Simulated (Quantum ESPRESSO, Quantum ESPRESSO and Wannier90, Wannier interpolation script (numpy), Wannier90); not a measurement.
# Berry curvature and Hall response of 2H MnSe2 monolayer

How large a transverse current does the Berry curvature of 2H MnSe2 monolayer drive, and how does it follow the filling?

Calculated with Quantum ESPRESSO and Wannier90; PBE, plane waves, spinors with spin–orbit coupling; Wannier interpolation.

Most raw output is cut from this account.

**1. Set-up**

The cell holds 3 atoms: 1 Mn and 2 Se. Cell: a = 3.300 Å, b = 3.300 Å, c = 16.350 Å, α = 90.0°, β = 90.0°, γ = 120.0°. own sheet built from covalent radii, 13 A of vacuum; start for a relaxation. Vacuum lies along c.

 

**2. Coarse relaxation**

The built sheet is only a guess, so atoms and in-plane cell are relaxed first, cheaply: no spin–orbit coupling and a coarse mesh. The height of the cell is held.

Input file relax.in:

```
&control
  calculation = 'vc-relax', prefix = 'w', outdir = './tmp', pseudo_dir = './pseudo', forc_conv_thr = 2e-03, etot_conv_thr = 1e-5, nstep = 45
/
&system
  ibrav = 0, nat = 3, ntyp = 2
  ecutwfc = 86
  occupations = 'smearing', smearing = 'fd', degauss = 0.003675
  nspin = 2
  starting_magnetization(1) = 0.400
/
&electrons
  conv_thr = 1e-09, mixing_beta = 0.4, electron_maxstep = 100
/
&ions
/
&cell
  cell_dofree = '2Dxy', press_conv_thr = 2.0
/
CELL_PARAMETERS angstrom
 3.2996600000 0.0000000000 0.0000000000
 -1.6498300000 2.8575890000 0.0000000000
 0.0000000000 0.0000000000 16.3500000000
ATOMIC_SPECIES
 Mn 1.0 Mn.upf
 Se 1.0 Se.upf
ATOMIC_POSITIONS crystal
 Mn 0.0000000000 0.0000000000 0.5000000000
 Se 0.3333333300 0.6666666700 0.6025848200
 Se 0.3333333300 0.6666666700 0.3974151800
K_POINTS automatic
 6 6 1 0 0 0
```

On the command line:

```bash
> OMP_NUM_THREADS=1 mpirun -n 4 pw.x -nk 4 -in relax.in > relax.out
```

The job ended after 9.9 min (4 MPI ranks of Arm Neoverse V1, shared host).

Over 14 geometries the lattice constant goes from 3.300 to 3.388 Å and the thickness between the outer atoms from 3.35 to 3.04 Å; the total force ends at 0.0064 eV/Å.

**3. Relaxation**

A finer mesh and a tighter force limit carry the relaxation on; a new start also renews the basis for the changed cell.

Input file relax.in:

```
&control
  calculation = 'vc-relax', prefix = 'w', outdir = './tmp', pseudo_dir = './pseudo', forc_conv_thr = 4e-04, etot_conv_thr = 1e-5, nstep = 45
/
&system
  ibrav = 0, nat = 3, ntyp = 2
  ecutwfc = 86
  occupations = 'smearing', smearing = 'fd', degauss = 0.003675
  nspin = 2
  starting_magnetization(1) = 0.400
/
&electrons
  conv_thr = 1e-09, mixing_beta = 0.4, electron_maxstep = 100
/
&ions
/
&cell
  cell_dofree = '2Dxy', press_conv_thr = 0.5
/
CELL_PARAMETERS angstrom
 3.3881897587 0.0000000000 0.0000000000
 -1.6940948794 2.9342584039 0.0000000000
 0.0000000000 0.0000000000 16.3500000000
ATOMIC_SPECIES
 Mn 1.0 Mn.upf
 Se 1.0 Se.upf
ATOMIC_POSITIONS crystal
 Mn 0.0000000000 0.0000000000 0.5000000000
 Se 0.3333333333 0.6666666667 0.5931076117
 Se 0.3333333333 0.6666666667 0.4068923883
K_POINTS automatic
 8 8 1 0 0 0
```

Run time: 8.3 min. Hardware: 4 MPI ranks; 33 min of CPU time.

Over 10 geometries the lattice constant goes from 3.388 to 3.354 Å and the thickness between the outer atoms from 3.04 to 3.04 Å; the total force ends at 7.0e-4 eV/Å.

**4. The state with spin–orbit coupling**

Anomalous and spin Hall currents need spin–orbit coupling here, so the states are spinors from the start. The run fixes the density and the energy scale for the windows of the Wannier step. With the coupling on, the direction of the moments lowers the symmetry and decides which components may be finite.

Starting order: parallel moments, majority spin along (0.00, 0.00, 1.00).

Input file scf.in:

```
&control
  calculation = 'scf', prefix = 'w', outdir = './tmp', pseudo_dir = './pseudo'
/
&system
  ibrav = 0, nat = 3, ntyp = 2
  ecutwfc = 82
  occupations = 'smearing', smearing = 'fd', degauss = 0.003675
  nbnd = 59
  noncolin = .true., lspinorb = .true.
  starting_magnetization(1) = 0.400, angle1(1) = 0.0000, angle2(1) = 0.0000
/
&electrons
  conv_thr = 1e-09, mixing_beta = 0.4, mixing_mode = 'plain', electron_maxstep = 100
/
CELL_PARAMETERS angstrom
 3.35414873 0.00000000 0.00000000
 -1.67707437 2.90477801 0.00000000
 0.00000000 0.00000000 16.35000000
ATOMIC_SPECIES
 Mn 1.0 Mn.upf
 Se 1.0 Se.upf
ATOMIC_POSITIONS crystal
 Mn -0.00000000 -0.00000000 0.50000000
 Se 0.33333333 0.66666667 0.59297782
 Se 0.33333333 0.66666667 0.40702218
K_POINTS automatic
 7 7 1 0 0 0
```

On the command line:

```bash
> OMP_NUM_THREADS=1 mpirun -n 4 pw.x -nk 4 -in scf.in > scf.out
```

Elapsed: 2.8 min, on 4 MPI ranks; 11 min of CPU time.

Read from the output:

| Quantity | Value |
| --- | --- |
| Fermi energy | 1.152 eV |
| magnetization | 0, 0, 2.26 μB |
| absolute magnetization | 3.06 μB |

Spin moment in the sphere by atom:

```tsv
atom	x (μB)	y (μB)	z (μB)	size
Mn1	0.00	0.00	2.50	2.50
Se2	0.00	0.00	-0.14	0.14
Se3	0.00	0.00	-0.14	0.14
```

The run ends ferromagnetic, in the typed pattern.

**5. States along a path**

A path that lies mostly off the mesh serves as the test of the interpolation.

Input file bands.in:

```
&control
  calculation = 'bands', prefix = 'w', outdir = './tmp', pseudo_dir = './pseudo', verbosity = 'low'
/
&system
  ibrav = 0, nat = 3, ntyp = 2
  ecutwfc = 82
  occupations = 'smearing', smearing = 'fd', degauss = 0.003675
  nbnd = 59
  noncolin = .true., lspinorb = .true.
  starting_magnetization(1) = 0.400, angle1(1) = 0.0000, angle2(1) = 0.0000
/
&electrons
  conv_thr = 1e-09, mixing_beta = 0.4, mixing_mode = 'plain', electron_maxstep = 100, diago_full_acc = .true.
/
CELL_PARAMETERS angstrom
 3.35414873 0.00000000 0.00000000
 -1.67707437 2.90477801 0.00000000
 0.00000000 0.00000000 16.35000000
ATOMIC_SPECIES
 Mn 1.0 Mn.upf
 Se 1.0 Se.upf
ATOMIC_POSITIONS crystal
 Mn -0.00000000 -0.00000000 0.50000000
 Se 0.33333333 0.66666667 0.59297782
 Se 0.33333333 0.66666667 0.40702218
K_POINTS crystal_b
4
 0.00000000 0.00000000 0.00000000 10
 0.50000000 -0.00000000 0.00000000 10
 0.33333333 0.33333333 0.00000000 10
 0.00000000 0.00000000 0.00000000 10
```

On the command line:

```bash
> OMP_NUM_THREADS=1 mpirun -n 4 pw.x -nk 4 -in bands.in > bands.out
```

It took 4.1 min on 4 MPI ranks.

**6. Non-self-consistent run**

This interface needs every point of a uniform mesh, without symmetry, and many empty states for the outer window.

Input file nscf.in:

```
&control
  calculation = 'nscf', prefix = 'w', outdir = './tmp', pseudo_dir = './pseudo', verbosity = 'low'
/
&system
  ibrav = 0, nat = 3, ntyp = 2
  ecutwfc = 82
  occupations = 'smearing', smearing = 'fd', degauss = 0.003675
  nbnd = 122
  noncolin = .true., lspinorb = .true.
  starting_magnetization(1) = 0.400, angle1(1) = 0.0000, angle2(1) = 0.0000
  nosym = .true., noinv = .true.
/
&electrons
  conv_thr = 1e-09, mixing_beta = 0.4, mixing_mode = 'plain', electron_maxstep = 100, diago_full_acc = .true.
/
CELL_PARAMETERS angstrom
 3.35414873 0.00000000 0.00000000
 -1.67707437 2.90477801 0.00000000
 0.00000000 0.00000000 16.35000000
ATOMIC_SPECIES
 Mn 1.0 Mn.upf
 Se 1.0 Se.upf
ATOMIC_POSITIONS crystal
 Mn -0.00000000 -0.00000000 0.50000000
 Se 0.33333333 0.66666667 0.59297782
 Se 0.33333333 0.66666667 0.40702218
K_POINTS crystal
25
 0.0000000000 0.0000000000 0.0000000000 0.04000000
 0.0000000000 0.2000000000 0.0000000000 0.04000000
 0.0000000000 0.4000000000 0.0000000000 0.04000000
 ... (the rest of the uniform mesh)
```

On the command line:

```bash
> OMP_NUM_THREADS=1 mpirun -n 4 pw.x -nk 4 -in nscf.in > nscf.out
```

Run time: 10 min. Hardware: 4 MPI ranks.

**7. The interface to Wannier90**

Overlaps between neighbouring points give spreads and the position operator; the spin matrices serve the spin current.

Input file pw2wan.in:

```
&inputpp
  outdir = './tmp', prefix = 'w', seedname = 'w'
  write_mmn = .true., write_amn = .true., write_spn = .true., spn_formatted = .true.
/
```

On the command line:

```bash
> OMP_NUM_THREADS=1 mpirun -n 4 pw2wannier90.x -in pw2wan.in > pw2wannier90.out
```

It took 60 s on 4 MPI ranks; 4 min of CPU time.

**8. Wannier90**

The subspace is chosen for smoothness across the zone with the frozen states kept; with no localisation steps the functions are the projections of the trial orbitals on that subspace.

Input file w.win:

```
num_wann = 28
num_bands = 94
exclude_bands = 1-28
dis_win_max = 21.81
dis_froz_max = 4.15
dis_num_iter = 100
dis_conv_tol = 1e-7
dis_mix_ratio = 0.8
num_iter = 0
conv_tol = 1e-6
conv_window = 4
num_print_cycles = 50
guiding_centres = true
spinors = true
spn_formatted = true
write_u_matrices = true
begin projections
f=-0.000000,-0.000000,0.500000:s;d
f=0.333333,0.666667,0.592978:s;p
f=0.333333,0.666667,0.407022:s;p
end projections
begin unit_cell_cart
ang
 3.35414873 0.00000000 0.00000000
 -1.67707437 2.90477801 0.00000000
 0.00000000 0.00000000 16.35000000
end unit_cell_cart
begin atoms_frac
Mn -0.00000000 -0.00000000 0.50000000
Se 0.33333333 0.66666667 0.59297782
Se 0.33333333 0.66666667 0.40702218
end atoms_frac
mp_grid = 5 5 1
begin kpoints
 0.0000000000 0.0000000000 0.0000000000
 0.0000000000 0.2000000000 0.0000000000
 0.0000000000 0.4000000000 0.0000000000
 ... (the rest of the uniform mesh)
end kpoints
```

On the command line:

```bash
> OMP_NUM_THREADS=1 mpirun -n 4 wannier90.x w > wannier90.out
```

This step gave:

```yaml
gauge_invariant_spread: 28.66 Å²
diagonal_spread: 0.03686 Å²
off_diagonal_spread: 10.34 Å²
total_spread: 39.04 Å²
```

**9. Check of the interpolation**

Before any sum the model is held against the path.

Input file w.win:

```
(the same file with)
geninterp = true
```

On the command line:

```bash
> OMP_NUM_THREADS=1 postw90.x w > geninterp.out
```

Wannier model against the run's bands. Electronic bands along the path, in eV, zero at the Fermi level; # counts the bands kept:

```tsv
point	#12	#13	#14	#15	#16	#17	#18	#19
Γ	-1.28	-1.14	0.49	1.32	1.45	1.58	1.77	1.85
halfway	-1.55	-1.52	-0.63	0.04	0.24	0.30	1.41	1.57
M	-1.58	-1.57	-1.31	-0.92	-0.23	1.26	1.36	1.48
halfway	-2.18	-1.71	-1.55	-0.78	0.12	0.74	1.21	1.46
K	-2.05	-1.94	-1.62	-0.62	0.18	0.38	1.01	1.52
halfway	-1.52	-1.31	-0.70	-0.40	0.02	0.21	1.24	1.40
Γ	-1.28	-1.14	0.49	1.32	1.45	1.58	1.77	1.85
```

The same for DFT:

```tsv
point	#12	#13	#14	#15	#16	#17	#18	#19
Γ	-1.28	-1.14	0.49	1.32	1.45	1.58	1.77	1.85
M	-1.59	-1.58	-1.32	-0.95	-0.26	1.25	1.37	1.48
K	-2.04	-1.94	-1.62	-0.58	0.24	0.38	1.02	1.57
Γ	-1.28	-1.14	0.49	1.32	1.45	1.58	1.77	1.85
```

Read from the output:

```yaml
miss_along_the_path_near_the_fermi_energy_r_m_s: 0.0178 eV
miss_along_the_path_near_the_fermi_energy_largest: 0.0615 eV
```

**10. Interpolation on dense meshes**

Now the model is summed over the zone. Several meshes show the convergence; the finer ones use the symmetry of the state to skip equivalent points.

A script takes Wannier90's subspace and gauge as they are, with no iterations of its own, and reads the exact spin matrices. Pairs of states closer than 0.02 eV are damped in the spin and orbital sums (the key broadening serves the optics alone). Meshes are rounded to multiples of the Wannier mesh, and the results are averaged over the point group, which imposes its zeros and equalities. The cell holds 16.4 Å along the normal, vacuum included. Logs give S/cm of that cell; tables and results give the sheet's conductance, and components with a current or field along the normal have no meaning. The axis is that of the majority spin, which the programs print as a positive magnetization.

Input file berry.in:

```
seed = w
model = wannier90
reduce_mesh = true
fermi_energy = 1.15171
temperature = 100
threads = 4
electrons = 19
moments = 0.000 -0.000 2.501  0.000 -0.000 -0.135  -0.000 0.000 -0.135
meshes = 55 55 1  120 120 1  180 180 1
outer_window = -13.93 21.81
frozen_window = -13.93 4.15
broadening = 0.1
plane = -0.5 -0.5 -0.0  1 0 0  0 1 0
plane_points = 61
node_window = 0.2
node_mesh = 14
```

On the command line:

```bash
> python berry.py berry.in
```

Elapsed: 8.7 s, on 4 threads; peak memory 0.19 GiB.

The model follows the run's bands within 1.5 eV of the Fermi energy to 18 meV r.m.s. and 62 meV at worst, inside the 50 and 400 meV that were set as limits.

On the meshes from coarse to fine the Hall conductance at 100 K reads -0.150, -0.148 and -0.148 e²/h. The last step changes it by under 1 %, so at the Fermi energy the sum has settled for this model.

On the meshes from coarse to fine the spin Hall component z:xy at 100 K reads 0.005, 0.005 and 0.005 (hbar/e) e²/h. The value is small.

T = 100 K, mesh [180, 180, 1]. Anomalous Hall conductivity, xy against shift of the Fermi energy, zero at the neutral filling:

```tsv
shift of the Fermi energy (eV)	anomalous Hall conductivity, xy (e²/h)
-1.50	-0.163
-1.40	0.173
-1.35	0.439
-1.25	0.617
-1.20	0.255
-1.10	0.013
-1.00	0.037
-0.95	0.046
-0.85	0.054
-0.75	-0.077
-0.70	-0.105
-0.60	-0.016
-0.55	0.013
-0.45	0.016
-0.35	0
-0.30	-0.009
-0.20	-0.053
-0.10	-0.098
-0.05	-0.119
0.00	-0.148
0.05	-0.184
0.10	-0.58
0.20	-0.385
0.30	0.725
0.35	-0.149
0.45	-0.318
0.55	-0.341
0.60	-0.377
0.70	-0.45
0.75	-0.489
0.85	-0.576
0.95	-0.677
1.00	-0.736
1.10	-0.87
1.20	-0.855
1.25	-0.341
1.35	-1.58
1.40	-0.639
1.50	0.29
```

T = 100 K, mesh [180, 180, 1]. The spin Hall conductivity, z:xy by shift of the Fermi energy, zero at the neutral filling:

```tsv
shift of the Fermi energy (eV)	spin Hall conductivity, z:xy ((hbar/e) e²/h)
-1.50	0.208
-1.35	0.356
-1.20	0.2
-1.05	0.001
-0.95	-0.011
-0.80	0.003
-0.65	0.036
-0.50	0.002
-0.35	0.012
-0.20	0.014
-0.05	0.008
0.00	0.005
0.05	0.011
0.20	-0.195
0.35	-0.035
0.50	0.163
0.65	0.219
0.80	0.276
0.95	0.349
1.05	0.393
1.20	0.419
1.35	0.43
1.50	0.683
```

Sign(Ω) log10(1 + |Ω|/Å²), Ω along z of the filled states over k along [1.0, 0.0, 0.0] and k along [0.0, 1.0, 0.0].

Ten even steps from '_' (-0.778) to '@' (0.854), each cell a mean:
```
++------**############++::--==**####++::::::::::::::==####**
**++==----++##########++----==++**##**::::::::::::::::--####
****++========********========++****++::::------------::::++
--**++++++====----::::----====++++++++::::::----------::::::
::--++++++++==--::..__..::--==++++++++==::::::----------::::
::::==++****++++--..______::==++******++::::::::--------::::
::::::++**######**==::____::==**######**==::::::::::::::::::
::--==****%%%%@@@@##==::..::--##%%@@%%%%##**==----::::::::::
****++++**%%##@@@@%%**==------++##@@@@%%%%##**++++++++****++
****++++++****%%@@%%##++========++##%%@@%%##**++++++**######
**++++++++++++**####**++==========++**####**++++++++++++****
====================--------======------====================
::::::----==------......::----======--::......------==----::
**####++++++====--..______::--++++++==::..____....--==++==++
################++::______::==**######++==..______--**######
####******########**==::::--==##%%@@@@@@##==--::..--**######
####********########**==----++**##%%@@@@%%**++==----++######
####****++++****######++======++**##%%%%%%##**++======++####
####****++++++****####++--====++++**########**++++====--==##
**##****************##**----==++++++++++++++++++++++++==--==
--**####************####----==++****++==::::--==++****++==--
==::==**##############**----==++******--::::::::--==******==
```
Columns: k along [1.0, 0.0, 0.0] from -0.5 to 0.5; rows upwards: k along [0.0, 1.0, 0.0] from -0.5 to 0.5.

**11. By hand**

The log gives -35.1 S/cm for a cell 16.35 Å high. A sheet's conductance is that value times the height: -35.1 S/cm × 16.35×10⁻⁸ cm = -0.573×10⁻⁵ S. One quantum is e²/h = 3.874×10⁻⁵ S, so the sheet carries -0.148 e²/h, whatever the vacuum.

**12. Outcome**

| Property | Result |
| --- | --- |
| state | ferromagnetic |
| anomalous Hall conductivity at 100 K, σ_xy | -0.148 e²/h |
| anomalous Nernst conductivity at 100 K | 0.069 nA/K, in doubt |
| spin Hall conductivity z:xy (spin:current,field) at 100 K | 0.005 (hbar/e) e²/h |
| Wannier functions | 28, miss along the path 18 meV r.m.s. near the Fermi energy |

What this shows: At 100 K the intrinsic Hall conductivity of the sheet is -0.148 e²/h. The spin Hall conductivity z:xy is 0.005 (hbar/e) e²/h. In doubt: the Nernst value (not checked against a second model). A shift of the Fermi energy by ±0.1 eV moves the largest component between -0.58 and -0.098 e²/h, so doping, disorder or another functional can change it much. The curvature on the map reaches about 6.7 Å². In the results only the spin Hall component with the spin along the moments is given; where spin–orbit splittings are small, it also hangs on the damping of close pairs (0.02 eV here). Only the intrinsic part is computed; wherever there are carriers, scattering adds side-jump and skew parts of either sign. The typed magnetic state was kept; it was not shown to be the lowest, and a real sample may order otherwise.

[Logs and program files are shortened in this print: banners, set-up blocks, solver, clock and traceback lines can be left out without a mark of their own.]

[Logs are printed without paths, hosts, clocks, repeated set-up lines and the standing remarks that a program may print on its own settings, such as how far it seeks lower states.]

[Hosts, paths, dates, database ids (printed as entryN), source tags and the programs' standing remarks are cut or masked in the printed files.]

[Where a cell is said to come from a database of computed structures, the database is the Materials Project.]

[Lattice constants of own cells that a recipe calls measured were typed without a cited source.]

[This study's Quantum ESPRESSO runs used version 7.5.]
